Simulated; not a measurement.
Records of electronic-structure calculations.

## Simulated STM of Nb(110)-(2x1) missing row

The cell holds 7 atoms: 7 Nb. Cell: a = 5.716 Å, b = 2.858 Å, c = 24.000 Å, α = 90.0°, β = 90.0°, γ = 70.5°. Vacuum lies along c.

```xyz
7
Lattice="5.7158 0.0000 0.0000 0.9526 2.6944 0.0000 0.0000 0.0000 24.0004" Properties=species:S:1:pos:R:3
Nb    0.0000    0.0000    8.5000
Nb    2.8579    0.0000    8.5000
Nb    1.9053    1.3472   10.8335
Nb    4.7631    1.3472   10.8335
Nb    0.0256    0.0493   13.1907
Nb    2.8323   -0.0493   13.1907
Nb    1.9053    1.3472   15.2190
```

```yaml
method: plane-wave DFT, PBE, built-in PAW; Tersoff-Hamann images (and 1 further level or step)
program: unnamed code
settings_of_one_run: cutoff 420 eV, 12×22×1 k-mesh, Fermi-Dirac occupations, smearing width 0.05 eV, surface Nb(110)-(2x1) missing row, biases (-0.05, -0.4, -1.2, 0.05, 0.4, 1.2) V, heights (2.5, 4) Å
cost: 4 runs, 3.8 min in all on 2 threads of Intel Xeon 6975P-C (Granite Rapids), shared host (the runs of this entry)
notes: The program’s warnings: xc potential rough in thin density. Windows of 0.1 eV or less hold few states of the mesh, so their images are sensitive to sampling. The in-plane cell was held at the value typed in, not relaxed. Spin-orbit coupling is left out.
work_function: 3.71 eV
filled_states_sample_bias_minus_0p05_v_setpoint_the_mean_density_at_4_a: corrugation 0.96 Å, highest over Nb
filled_states_sample_bias_minus_0p4_v_setpoint_the_mean_density_at_4_a: corrugation 0.65 Å, highest over Nb
filled_states_sample_bias_minus_1p2_v_setpoint_the_mean_density_at_2p5_a: corrugation 1.2 Å, highest over Nb
filled_states_sample_bias_minus_1p2_v_setpoint_the_mean_density_at_4_a: corrugation 0.54 Å, highest 1.1 Å off the nearest upper atom (Nb)
empty_states_sample_bias_plus_0p05_v_setpoint_the_mean_density_at_4_a: corrugation 0.94 Å, highest over Nb
empty_states_sample_bias_plus_0p4_v_setpoint_the_mean_density_at_4_a: corrugation 0.83 Å, highest 1.4 Å off the nearest upper atom (Nb)
empty_states_sample_bias_plus_1p2_v_setpoint_the_mean_density_at_4_a: corrugation 0.77 Å, highest 1.4 Å off the nearest upper atom (Nb)
```

The bright spots lie over Nb or, by bias and height, over a site between the upper atoms in the filled states and over Nb or, by bias and height, over a site between the upper atoms in the empty states, with corrugations from 0.54 to 1.2 Å. Between 3 and 5 Å the density falls as exp(−2κz) with κ from 0.92 to 1.03 Å⁻¹, so the current drops by a factor of 6.2 to 7.8 per ångström.

## Simulated STM of honeycomb PAs, 3 layers, AA'

The cell holds 6 atoms: 3 As and 3 P. Cell: a = 3.420 Å, b = 3.420 Å, c = 28.720 Å, α = 90.0°, β = 90.0°, γ = 120.0°. Vacuum lies along c.

```xyz
6
Lattice="3.4201 0.0000 0.0000 -1.7101 2.9619 0.0000 0.0000 0.0000 28.7200" Properties=species:S:1:pos:R:3
As    1.7101    0.9873    8.5000
P     0.0000    1.9746    9.8243
As    0.0000    1.9746   13.6987
P     1.7101    0.9873   15.0234
As    1.7101    0.9873   18.8949
P     0.0000    1.9746   20.2200
```

```yaml
method: plane-wave DFT, PBE-D3(BJ), built-in PAW; Tersoff-Hamann images (and 1 further level or step)
program: unnamed code
settings_of_one_run: cutoff 420 eV, 24×24×1 k-mesh, Fermi-Dirac occupations, smearing width 0.05 eV, surface honeycomb PAs, 3 layers, AA', biases (-1, -1.5, -2.5, 1, 1.5, 2.5) V, heights (3, 5) Å
cost: 4 runs, 98 s in all on 2 threads of Intel Xeon 6975P-C (Granite Rapids), shared host (the runs of this entry)
notes: The program’s warnings: xc potential rough in thin density. Spin-orbit coupling is left out.
filled_states_sample_bias_minus_1_v_setpoint_the_mean_density_at_3_a: corrugation 0.32 Å, highest over P
filled_states_sample_bias_minus_1_v_setpoint_the_mean_density_at_5_a: corrugation 0.055 Å, highest over P
filled_states_sample_bias_minus_1p5_v_setpoint_the_mean_density_at_3_a: corrugation 0.35 Å, highest over P
filled_states_sample_bias_minus_1p5_v_setpoint_the_mean_density_at_5_a: corrugation 0.062 Å, highest over P
filled_states_sample_bias_minus_2p5_v_setpoint_the_mean_density_at_3_a: corrugation 0.40 Å, highest over P
filled_states_sample_bias_minus_2p5_v_setpoint_the_mean_density_at_5_a: corrugation 0.073 Å, highest over P
empty_states_sample_bias_plus_1_v_setpoint_the_mean_density_at_3_a: corrugation 0.15 Å, highest 2.0 Å off the nearest upper atom (P)
empty_states_sample_bias_plus_1_v_setpoint_the_mean_density_at_5_a: corrugation 0.064 Å, highest 2.0 Å off the nearest upper atom (P)
empty_states_sample_bias_plus_1p5_v_setpoint_the_mean_density_at_3_a: corrugation 0.11 Å, highest 2.0 Å off the nearest upper atom (P)
empty_states_sample_bias_plus_1p5_v_setpoint_the_mean_density_at_5_a: corrugation 0.037 Å, highest 2.0 Å off the nearest upper atom (P)
empty_states_sample_bias_plus_2p5_v_setpoint_the_mean_density_at_3_a: corrugation 0.094 Å, highest 2.0 Å off the nearest upper atom (P)
empty_states_sample_bias_plus_2p5_v_setpoint_the_mean_density_at_5_a: corrugation 0.017 Å, highest 2.0 Å off the nearest upper atom (P)
```

The bright spots lie over P in the filled states and over a site between the upper atoms in the empty states, with corrugations from 0.017 to 0.40 Å. Between 3 and 5 Å the density falls as exp(−2κz) with κ from 1.14 to 1.33 Å⁻¹, so the current drops by a factor of 9.9 to 14 per ångström.

[Logs are printed without paths, hosts, clocks, repeated set-up lines and the standing remarks that a program may print on its own settings, such as how far it seeks lower states.]

[Hosts, paths, dates, database ids (printed as entryN), source tags and the programs' standing remarks are cut or masked in the printed files.]
